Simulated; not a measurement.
**B on Au(111): change of the work function**

How does B on the fcc site change the work function of Au(111) as the layer fills?

Calculated with an electronic-structure code; plane-wave DFT, PBE, built-in PAW.

Most raw output is cut from this account.

## Step 1: Set-up

The cell holds 4 atoms: 4 Au. Its edges and angles: a = 2.885 Å, b = 2.885 Å, c = 25.067 Å, α = 90.0°, β = 90.0°, γ = 60.0°. Vacuum lies along c.

## Step 2: The clean slab

The bare slab comes first, as the zero from which every change is counted. The two lowest layers are held at bulk places and the upper ones relax. The dipole correction removes the false field that a one-sided slab makes across the periodic vacuum, so each face gets a flat vacuum level of its own.

The input, input.yaml:

```yaml
crystal:
  lattice:
    - [2.8849956672, 0.0, 0.0]
    - [1.4424978336, 2.4984795376, 0.0]
    - [0.0, 0.0, 25.0667672949]
  atoms:
    - { symbol: Au, position: [0.0, 0.0, 0.3590411118] }
    - { symbol: Au, position: [0.3333333333, 0.3333333333, 0.4530137039] }
    - { symbol: Au, position: [0.6666666667, 0.6666666667, 0.5469862961] }
    - { symbol: Au, position: [0.0, 0.0, 0.6409588882] }
kpoints:
  mp_grid: { grid: [12, 12, 1] }
hamiltonian:
  xc: pbe
scf:
  occupations: { method: fermi_dirac, width: 0.1 }
  convergence: { dr2_threshold: 1.0e-08 }
efield:
  axis: 3
  dipole_correction: true
  ramp_position: 0.97
  ramp_width: 0.06
relax:
  f_tol: 0.02
  max_steps: 60
  constraints: [{ sites: [0, 1] }]
output:
  write_potential: true
  write_density: true
  volumetric_format: npy
```

The run is started by

```console
$ dft run input.yaml --threads 4 --pin off --max-ram 16384MiB --backend cpu --events-out ev --progress --plain --runs-dir out
```

Elapsed: 12 s, on 4 threads of Arm Neoverse V2, shared host; peak memory 0.66 GiB; 44 s of CPU time.

Relaxation path:

```tsv
step	energy less that of the first step (eV)	largest force component (eV/Å)
1	0.0000	0.4529
2	-0.0379	0.1601
3	-0.0404	0.0334
4	-0.0405	0.0003
```

The run keeps the 6 symmetry operations that it works with, so distortions that break them were not tested.

The atoms that moved most (Å):

```tsv
atom	dx	dy	dz	length
Au4	0.000	0.000	0.225	0.225
Au3	0.000	0.000	0.081	0.081
```

Final coordinates:

```xyz
4
Lattice="2.8850 0.0000 0.0000 1.4425 2.4985 0.0000 0.0000 0.0000 25.0668" Properties=species:S:1:pos:R:3
Au    0.0000    0.0000    9.0000
Au    1.4425    0.8328   11.3556
Au    2.8850    1.6657   13.7926
Au    0.0000    0.0000   16.2921
```

This step gave:

```yaml
energy_at_zero_smearing: -52596.6482 eV
work_function_upper_face: 5.161 eV
work_function_lower_face: 5.089 eV
dipole_along_the_normal: -0.002857 e·Å
step_between_the_vacuum_levels: 0.07172 eV
```

Running mean over 2.356 Å of the planar mean; the ramp of the sawtooth is left out. The electron's electrostatic potential energy less the Fermi level by z:

z (Å), electron's electrostatic potential energy less the Fermi level (eV) and a bar from the least value:
```
        4       5.09 ##############################
        5       5.09 ##############################
        6       5.03 ##############################
        7       4.02 ############################
        8      -3.47 ###########
        9      -8.30 #
       10      -8.66 
       11      -8.73 
       12      -8.28 #
       13      -8.13 #
       14      -8.47 #
       15      -7.31 ###
       16      -8.13 #
       17      -5.77 ######
       18       2.69 #########################
       19       5.02 ##############################
       20       5.15 ##############################
       21       5.16 ##############################
       22       5.16 ##############################
```

The relaxation took 4 steps and lowered the energy by 0.040 eV; the largest force on the free atoms ends at 3.3e-4 eV/Å.

The work function of the upper face is 5.16 eV.

## Step 3: Adsorbate added, k-mesh 4×4×1, coverage 0.111 ML

System of this step: BAu36 (B/Au(111)). The cell holds 37 atoms: 36 Au and 1 B. Cell: a = 8.655 Å, b = 8.655 Å, c = 26.828 Å, α = 90.0°, β = 90.0°, γ = 60.0°. Vacuum lies along c.

The clean slab as it ended is repeated in the plane and the adsorbate is set on one face; the cell's size fixes the coverage, and the k-mesh shrinks with it to keep the sampling density about even. Adsorbate and upper layers relax, since the dipole depends on the height.

The input, input.yaml:

```yaml
crystal:
  lattice:
    - [8.6549870016, 0.0, 0.0]
    - [4.3274935008, 7.4954386128, 0.0]
    - [0.0, 0.0, 26.8284344224]
  atoms:
    - { symbol: Au, position: [0.0, 0.0, 0.3354649719] }
    - { symbol: Au, position: [0.1111111111, 0.1111111111, 0.4232669309] }
    - { symbol: Au, position: [0.2222222222, 0.2222222222, 0.5141035983] }
    - { symbol: Au, position: [0.0, 0.0, 0.6072694796] }
    - { symbol: Au, position: [0.0, 0.3333333333, 0.3354649719] }
    - { symbol: Au, position: [0.1111111111, 0.4444444444, 0.4232669309] }
    - { symbol: Au, position: [0.2222222222, 0.5555555556, 0.5141035983] }
    - { symbol: Au, position: [0.0, 0.3333333333, 0.6072694796] }
[... 25 atom lines left out ...]
    - { symbol: Au, position: [0.7777777778, 0.7777777778, 0.4232669309] }
    - { symbol: Au, position: [0.8888888889, 0.8888888889, 0.5141035983] }
    - { symbol: Au, position: [0.6666666667, 0.6666666667, 0.6072694796] }
    - { symbol: B, position: [0.1111111111, 0.1111111111, 0.6645350281] }
kpoints:
  mp_grid: { grid: [4, 4, 1] }
hamiltonian:
  xc: pbe
scf:
  occupations: { method: fermi_dirac, width: 0.1 }
  convergence: { dr2_threshold: 1.0e-08 }
efield:
  axis: 3
  dipole_correction: true
  ramp_position: 0.97
  ramp_width: 0.06
relax:
  f_tol: 0.02
  max_steps: 60
  constraints:
    - { sites: [0, 1, 4, 5, 8, 9, 12, 13, 16, 17, 20, 21, 24, 25, 28, 29, 32, 33] }
output:
  write_potential: true
  write_density: true
  volumetric_format: npy
```

Wall time 15 min (4 threads); peak memory 12 GiB.

Step by step:

```tsv
step	energy less that of the first step (eV)	largest force component (eV/Å)
1	0.0000	2.1522
2	-0.4558	1.5490
3	-0.5806	0.9993
4	-0.6665	0.2891
5	-0.6786	0.0608
6	-0.6802	0.0055
```

The run keeps the 6 symmetry operations that it works with, so distortions that break them were not tested.

The atoms that moved most (Å):

```tsv
atom	dx	dy	dz	length
B37	0.000	0.000	-0.467	0.467
Au8	0.000	0.147	0.179	0.232
Au4	-0.128	-0.074	0.179	0.232
Au16	0.128	-0.074	0.179	0.232
Au11	0.000	0.017	0.026	0.031
Au3	-0.015	-0.009	0.026	0.031
Au27	0.015	-0.009	0.026	0.031
Au32	-0.012	0.007	-0.025	0.029
```

Final coordinates:

```
Au B
1.0
     8.65499    0.00000    0.00000
     4.32749    7.49544    0.00000
     0.00000    0.00000   26.82843
Au B
36 1
Direct
  0.00000 0.00000 0.33546
  0.11111 0.11111 0.42327
  0.22107 0.22107 0.51505
  0.99017 0.99017 0.61393
  0.00000 0.33333 0.33546
  0.11111 0.44444 0.42327
  0.22138 0.55597 0.51379
  0.99017 0.35299 0.61393
  0.00000 0.66667 0.33546
  0.11111 0.77778 0.42327
  0.22107 0.89119 0.51505
  0.99927 0.66703 0.60695
  0.33333 0.00000 0.33546
  0.44444 0.11111 0.42327
  0.55597 0.22138 0.51379
  0.35299 0.99017 0.61393
  0.33333 0.33333 0.33546
  0.44444 0.44444 0.42327
  0.55597 0.55597 0.51379
  0.33428 0.33428 0.60634
  0.33333 0.66667 0.33546
  0.44444 0.77778 0.42327
  0.55356 0.88989 0.51454
  0.33428 0.66477 0.60634
  0.66667 0.00000 0.33546
  0.77778 0.11111 0.42327
  0.89119 0.22107 0.51505
  0.66703 0.99927 0.60695
  0.66667 0.33333 0.33546
  0.77778 0.44444 0.42327
  0.88989 0.55356 0.51454
  0.66477 0.33428 0.60634
  0.66667 0.66667 0.33546
  0.77778 0.77778 0.42327
  0.88989 0.88989 0.51454
  0.66703 0.66703 0.60695
  0.11111 0.11111 0.64712
```

This step gave:

* energy at zero smearing: -473523.9037 eV
* work function, upper face: 5.185 eV
* dipole along the normal: -0.007065 e·Å

Running mean over 2.356 Å of the planar mean; the ramp of the sawtooth is left out. Table of electron's electrostatic potential energy less the Fermi level by z:

```tsv
z (Å)	electron's electrostatic potential energy less the Fermi level (eV)
3.5	5.17
4.0	5.17
4.5	5.16
5.0	5.16
5.5	5.15
6.0	5.10
6.5	4.91
7.0	4.11
7.5	1.13
8.0	-3.40
8.5	-7.04
9.0	-8.24
9.5	-8.51
10.0	-8.61
10.5	-8.67
11.0	-8.70
11.5	-8.63
12.0	-8.19
12.5	-7.86
13.0	-7.99
13.5	-8.41
14.0	-8.38
14.5	-7.61
15.0	-7.00
15.5	-7.30
16.0	-8.28
16.5	-8.46
17.0	-6.70
17.5	-2.54
18.0	1.77
18.5	4.15
19.0	4.91
19.5	5.12
20.0	5.17
20.5	5.18
21.0	5.18
21.5	5.18
22.0	5.19
22.5	5.19
23.0	5.19
23.5	5.19
```

The relaxation took 6 steps and lowered the energy by 0.68 eV; the largest force on the free atoms ends at 0.0055 eV/Å.

The covered face has 5.19 eV, +0.02 eV against the clean one; the bare back face has moved by +0.08 eV, a measure of how thin the slab is.

## Step 4: The covered slab, k-mesh 6×6×1, coverage 0.25 ML

System of this step: BAu16 (B/Au(111)). The cell holds 17 atoms: 16 Au and 1 B. Cell: a = 5.770 Å, b = 5.770 Å, c = 26.828 Å, α = 90.0°, β = 90.0°, γ = 60.0°. Vacuum lies along c.

Another coverage, to see how the dipoles act on each other as their distance changes.

The input, input.yaml:

```yaml
crystal:
  lattice:
    - [5.7699913344, 0.0, 0.0]
    - [2.8849956672, 4.9969590752, 0.0]
    - [0.0, 0.0, 26.8284344224]
  atoms:
    - { symbol: Au, position: [0.0, 0.0, 0.3354649719] }
    - { symbol: Au, position: [0.1666666667, 0.1666666667, 0.4232669309] }
    - { symbol: Au, position: [0.3333333333, 0.3333333333, 0.5141035983] }
    - { symbol: Au, position: [0.0, 0.0, 0.6072694796] }
    - { symbol: Au, position: [0.0, 0.5, 0.3354649719] }
    - { symbol: Au, position: [0.1666666667, 0.6666666667, 0.4232669309] }
    - { symbol: Au, position: [0.3333333333, 0.8333333333, 0.5141035983] }
    - { symbol: Au, position: [0.0, 0.5, 0.6072694796] }
    - { symbol: Au, position: [0.5, 0.0, 0.3354649719] }
    - { symbol: Au, position: [0.6666666667, 0.1666666667, 0.4232669309] }
    - { symbol: Au, position: [0.8333333333, 0.3333333333, 0.5141035983] }
    - { symbol: Au, position: [0.5, 0.0, 0.6072694796] }
    - { symbol: Au, position: [0.5, 0.5, 0.3354649719] }
    - { symbol: Au, position: [0.6666666667, 0.6666666667, 0.4232669309] }
    - { symbol: Au, position: [0.8333333333, 0.8333333333, 0.5141035983] }
    - { symbol: Au, position: [0.5, 0.5, 0.6072694796] }
    - { symbol: B, position: [0.1666666667, 0.1666666667, 0.6645350281] }
kpoints:
  mp_grid: { grid: [6, 6, 1] }
hamiltonian:
  xc: pbe
scf:
  occupations: { method: fermi_dirac, width: 0.1 }
  convergence: { dr2_threshold: 1.0e-08 }
efield:
  axis: 3
  dipole_correction: true
  ramp_position: 0.97
  ramp_width: 0.06
relax:
  f_tol: 0.02
  max_steps: 60
  constraints: [{ sites: [0, 1, 4, 5, 8, 9, 12, 13] }]
output:
  dos: { projected: true, e_range: [-8, 4] }
  write_potential: true
  write_density: true
  volumetric_format: npy
  elf: true
```

Elapsed: 2.7 min, on 4 threads; peak memory 3.4 GiB.

The steps of the relaxation:

```tsv
step	energy less that of the first step (eV)	largest force component (eV/Å)
1	0.0000	2.2710
2	-0.4249	1.5808
3	-0.5104	1.3096
4	-0.6170	0.0672
5	-0.6185	0.0216
6	-0.6186	0.0071
```

Forces are held to the 6 operations that the run works with; a distortion that breaks them can't arise in this run.

The atoms that moved most (Å):

```tsv
atom	dx	dy	dz	length
B17	0.000	0.000	-0.394	0.394
Au4	-0.058	-0.034	0.098	0.119
Au12	0.058	-0.034	0.098	0.119
Au8	0.000	0.067	0.098	0.119
Au15	0.000	0.000	0.085	0.085
Au16	0.000	0.000	-0.047	0.047
Au7	0.000	0.005	-0.006	0.008
Au3	-0.005	-0.003	-0.006	0.008
```

The relaxed structure:

```
Au B
1.0
     5.76999    0.00000    0.00000
     2.88500    4.99696    0.00000
     0.00000    0.00000   26.82843
Au B
16 1
Direct
  0.00000 0.00000 0.33546
  0.16667 0.16667 0.42327
  0.33280 0.33280 0.51389
  0.99327 0.99327 0.61092
  0.00000 0.50000 0.33546
  0.16667 0.66667 0.42327
  0.33280 0.83440 0.51389
  0.99327 0.51347 0.61092
  0.50000 0.00000 0.33546
  0.66667 0.16667 0.42327
  0.83440 0.33280 0.51389
  0.51347 0.99327 0.61092
  0.50000 0.50000 0.33546
  0.66667 0.66667 0.42327
  0.83333 0.83333 0.51729
  0.50000 0.50000 0.60550
  0.16667 0.16667 0.64986
```

Numbers from this step:

```
energy at zero smearing        : -210540.6297 eV
work function, upper face      : 5.139 eV
work function, lower face      : 5.176 eV
dipole along the normal        : 0.005816 e·Å
step between the vacuum levels : -0.03650 eV
```

The density of states has structure finer than the step of the table below, so its rows give means over 0.25 eV, whole bins alone (the curve runs from -8 to 1.98 eV). Peaks (eV: height): -5.170: 106, -4.690: 61.2, -4.300: 61.6, -4.150: 67.9, -3.430: 53.3, -2.950: 54.5, -2.230: 74.4.

Table of density of states by energy, zero at the Fermi level; means over each step:

```tsv
energy (eV)	density of states (states/eV a cell)
-7.75	3.00
-7.50	2.17
-7.25	4.78
-7.00	8.31
-6.75	12.2
-6.50	17.0
-6.25	22.6
-6.00	32.0
-5.75	28.4
-5.50	21.8
-5.25	33.9
-5.00	26.6
-4.75	41.1
-4.50	38.2
-4.25	42.6
-4.00	38.9
-3.75	30.4
-3.50	35.0
-3.25	27.8
-3.00	39.2
-2.75	36.8
-2.50	31.6
-2.25	43.2
-2.00	34.8
-1.75	17.0
-1.50	6.77
-1.25	8.07
-1.00	4.70
-0.75	3.72
-0.50	4.87
-0.25	8.33
0.00	5.42
0.25	7.58
0.50	3.01
0.75	3.25
1.00	7.36
1.25	6.97
1.50	5.19
1.75	5.69
```

Projected DOS per atom over height of the atomic layer and energy from the Fermi level. Layers: Au4 Au4 Au4 Au4 B from below.

Ten even steps from '_' (0.04 states/eV) to '@' (3.01 states/eV), each cell a mean:
```
________::
________::
________--
________::
..______::
________::
________..
..........
****++::__
@@%%##++__
%%++####..
##==##**__
%%++++##__
@@%%%%##__
**%%##%%__
==++####..
--====**..
++%%++++..
::++----__
..::..::..
__________
__________
```
Columns: height of the atomic layer (Å) from 9 to 17.4 (not evenly spaced); rows upwards: energy from the Fermi level (eV) from -7.96 to 1.95.

Electrostatic potential energy in the ca plane at fractional y = 0.167, with atoms of Au and B within 0.2 Å of it. With pseudopotentials it is smooth inside the atoms' cores, unlike the true potential.

Ten even steps from '0' (-43 eV) to '9' (9 eV), each cell a mean:
```
44789988899874468997556899999999999999999999
44789988899874468987556899999999999999999999
77898754589987789998778999999999999999999999
88998400158998899999889999999999999999999999
99997100027999999999999999999999999999999999
99997200038999999999999999999999999999999999
88898621368988889998878999999999999999999999
55789877789875578997657899999999999999999999
44689988899864468987546899999999999999999999
56789877789875578998667889999999999999999999
88898621368988889999887557999999999999999999
99997200038999999999984004899999999999999999
99997100027999999999983003899999999999999999
88998400058998899999886226899999999999999999
77898754589987789998777788999999999999999999
```
Columns run along c (16.0 Å, from fractional 0.33 to 0.93 of the cell; values clipped at the 3rd and 97th percentile), rows up along a (5.8 Å). Atoms in or near the plane, at fractional coordinates: Au at (0.42, 0.17), Au at (0.42, 0.67), B at (0.65, 0.17).

Valence density in the ca plane at fractional y = 0.167, with atoms of Au and B within 0.2 Å of it. It is the smooth field of the valence electrons, not physical close to the nuclei.

Values in units of 1e0 e/Å³, 8 rows by 16 columns, each cell a mean:
```
1.3 0.3 0.3 0.2 0.8 1.1 0.3 1.1 0.5 0.1 0.0 0.0 0.0 0.0 0.0 0.0
0.5 0.4 2.9 1.0 0.4 0.5 0.2 0.5 0.2 0.0 0.0 0.0 0.0 0.0 0.0 0.0
0.2 0.7 9.8 3.2 0.2 0.2 0.1 0.2 0.1 0.0 0.0 0.0 0.0 0.0 0.0 0.0
0.5 0.4 3.3 1.1 0.4 0.4 0.2 0.5 0.2 0.0 0.0 0.0 0.0 0.0 0.0 0.0
1.3 0.3 0.3 0.2 0.8 1.1 0.3 1.1 0.5 0.1 0.0 0.0 0.0 0.0 0.0 0.0
0.5 0.4 2.9 1.0 0.4 0.5 0.2 0.5 0.6 0.2 0.0 0.0 0.0 0.0 0.0 0.0
0.2 0.7 9.7 3.2 0.2 0.2 0.1 0.3 0.5 0.3 0.0 0.0 0.0 0.0 0.0 0.0
0.5 0.4 3.4 1.2 0.4 0.4 0.1 0.5 0.6 0.2 0.0 0.0 0.0 0.0 0.0 0.0
```
Columns run along c (16.0 Å, from fractional 0.33 to 0.93 of the cell), rows up along a (5.8 Å). Atoms in or near the plane, at fractional coordinates: Au at (0.42, 0.17), Au at (0.42, 0.67), B at (0.65, 0.17).

ELF in the ca plane at fractional y = 0.167, with atoms of Au and B within 0.2 Å of it. It is the smooth field of the valence electrons, not physical close to the nuclei.

Values, 8 rows by 16 columns, each cell a mean:
```
0.39 0.21 0.22 0.19 0.32 0.36 0.20 0.36 0.34 0.33 0.09 0.01 0.00 0.00 0.00 0.00
0.27 0.22 0.44 0.30 0.24 0.26 0.17 0.28 0.25 0.11 0.02 0.00 0.00 0.00 0.00 0.00
0.20 0.27 0.64 0.42 0.20 0.18 0.13 0.22 0.19 0.06 0.01 0.00 0.00 0.00 0.00 0.00
0.27 0.23 0.46 0.31 0.23 0.25 0.17 0.28 0.24 0.10 0.02 0.00 0.00 0.00 0.00 0.00
0.39 0.21 0.22 0.19 0.32 0.36 0.20 0.36 0.33 0.30 0.09 0.01 0.00 0.00 0.00 0.00
0.27 0.22 0.44 0.30 0.24 0.26 0.16 0.28 0.56 0.67 0.29 0.03 0.00 0.00 0.00 0.00
0.20 0.27 0.64 0.42 0.20 0.18 0.10 0.27 0.23 0.60 0.41 0.04 0.00 0.00 0.00 0.00
0.27 0.23 0.46 0.32 0.23 0.25 0.15 0.28 0.55 0.68 0.31 0.03 0.00 0.00 0.00 0.00
```
Columns run along c (16.0 Å, from fractional 0.33 to 0.93 of the cell), rows up along a (5.8 Å). Atoms in or near the plane, at fractional coordinates: Au at (0.42, 0.17), Au at (0.42, 0.67), B at (0.65, 0.17).

The relaxation took 6 steps and lowered the energy by 0.62 eV; the largest force on the free atoms ends at 0.0071 eV/Å.

By hand: a sheet of dipoles makes a step −p/(ε₀A) in the electron's potential. With e/ε₀ = 180.95 V·Å, p = 0.005816 e·Å and A = 28.83 Å², that is −180.95 × (0.005816) / 28.83 = -0.037 eV, and the two vacuum levels of the run differ by -0.037 eV.

The covered face has 5.14 eV, -0.02 eV against the clean one; the bare back face has moved by +0.09 eV, a measure of how thin the slab is.

## Step 5: The covered slab, k-mesh 6×6×1, coverage 0.5 ML

System of this step: BAu8 (B/Au(111)). The cell holds 18 atoms: 16 Au and 2 B. Its edges and angles: a = 5.770 Å, b = 5.770 Å, c = 26.828 Å, α = 90.0°, β = 90.0°, γ = 60.0°. Vacuum lies along c.

input.yaml, as its differences from that of step 4:

```diff
@@ -23,2 +23,3 @@
     - { symbol: B, position: [0.1666666667, 0.1666666667, 0.6645350281] }
+    - { symbol: B, position: [0.6666666667, 0.1666666667, 0.6645350281] }
 kpoints:
```

Elapsed: 11 min, on 4 threads; peak memory 3.9 GiB.

The steps of the relaxation:

```tsv
step	energy less that of the first step (eV)	largest force component (eV/Å)
1	0.0000	1.4257
2	-0.3688	1.0694
3	-0.4694	1.5671
4	-0.7216	0.3259
5	-0.9068	0.7146
6	-1.2433	0.8594
7	-1.6007	0.7846
8	-1.9159	0.5191
9	-2.0706	0.2357
10	-2.1181	0.0215
11	-2.1183	0.0205
12	-2.1187	0.0013
```

Forces are held to the 4 operations that the run works with; a distortion that breaks them can't arise in this run.

The atoms that moved most (Å):

```tsv
atom	dx	dy	dz	length
Au4	0.000	-0.560	1.308	1.422
Au12	0.000	-0.560	1.308	1.422
B18	0.000	0.061	-0.366	0.371
B17	0.000	0.061	-0.366	0.371
Au8	0.000	-0.058	-0.117	0.131
Au16	0.000	-0.058	-0.117	0.131
Au7	0.000	0.011	0.122	0.123
Au15	0.000	0.011	0.122	0.123
```

The relaxed structure:

```xyz
18
Lattice="5.7700 0.0000 0.0000 2.8850 4.9970 0.0000 0.0000 0.0000 26.8284" Properties=species:S:1:pos:R:3
Au    0.0000    0.0000    9.0000
Au    1.4425    0.8328   11.3556
Au    2.8850    1.6463   13.7947
Au    0.0000   -0.5598   17.5997
Au    1.4425    2.4985    9.0000
Au    2.8850    3.3313   11.3556
Au    4.3275    4.1750   13.9147
Au    1.4425    2.4400   16.1748
Au    2.8850    0.0000    9.0000
Au    4.3275    0.8328   11.3556
Au    5.7700    1.6463   13.7947
Au    2.8850   -0.5598   17.5997
Au    4.3275    2.4985    9.0000
Au    5.7700    3.3313   11.3556
Au    7.2125    4.1750   13.9147
Au    4.3275    2.4400   16.1748
B     1.4425    0.8939   17.4621
B     4.3275    0.8939   17.4621
```

The density of states has structure finer than the step of the table below, so its rows give means over 0.25 eV, whole bins alone (the curve runs from -8 to 1.98 eV). Peaks (eV: height): -4.630: 49.8, -4.330: 54.3, -4.180: 49.4, -4.060: 54.1, -3.970: 54.9, -3.070: 55.9, -2.230: 66.2.

Table of density of states by energy, zero at the Fermi level; means over each step:

```tsv
energy (eV)	density of states (states/eV a cell)
-7.75	3.40
-7.50	3.51
-7.25	3.96
-7.00	7.45
-6.75	15.0
-6.50	22.8
-6.25	21.4
-6.00	35.7
-5.75	34.4
-5.50	28.1
-5.25	26.1
-5.00	23.6
-4.75	38.0
-4.50	40.5
-4.25	42.4
-4.00	42.7
-3.75	39.5
-3.50	31.1
-3.25	34.5
-3.00	38.3
-2.75	25.3
-2.50	30.4
-2.25	36.0
-2.00	32.4
-1.75	14.8
-1.50	6.99
-1.25	8.66
-1.00	3.92
-0.75	4.67
-0.50	6.22
-0.25	5.67
0.00	7.36
0.25	6.02
0.50	2.94
0.75	6.35
1.00	9.11
1.25	6.50
1.50	4.97
1.75	7.10
```

The relaxation took 12 steps and lowered the energy by 2.1 eV; the largest force on the free atoms ends at 0.0013 eV/Å.

The covered face has 4.56 eV, -0.61 eV against the clean one; the bare back face has moved by +0.11 eV, a measure of how thin the slab is. The added atoms end 0.1 Å under the highest substrate atom on average, so this is no overlayer any more.

(Part 1 of 2 ends here.)

[Logs are printed without paths, hosts, clocks, repeated set-up lines and the standing remarks that a program may print on its own settings, such as how far it seeks lower states.]

[Hosts, paths, dates, database ids (printed as entryN), source tags and the programs' standing remarks are cut or masked in the printed files.]

[Maps of the electrostatic potential energy from the program leave out the sawtooth potential of an applied field or a dipole correction, so their vacuum need not be flat; planar profiles and work functions include it.]

[The density of states shown here was stored with 400 of the rows of the run's finer table, so its peaks can read low, often by over a quarter, or be missed, and its means over a window can be off by a tenth or more.]
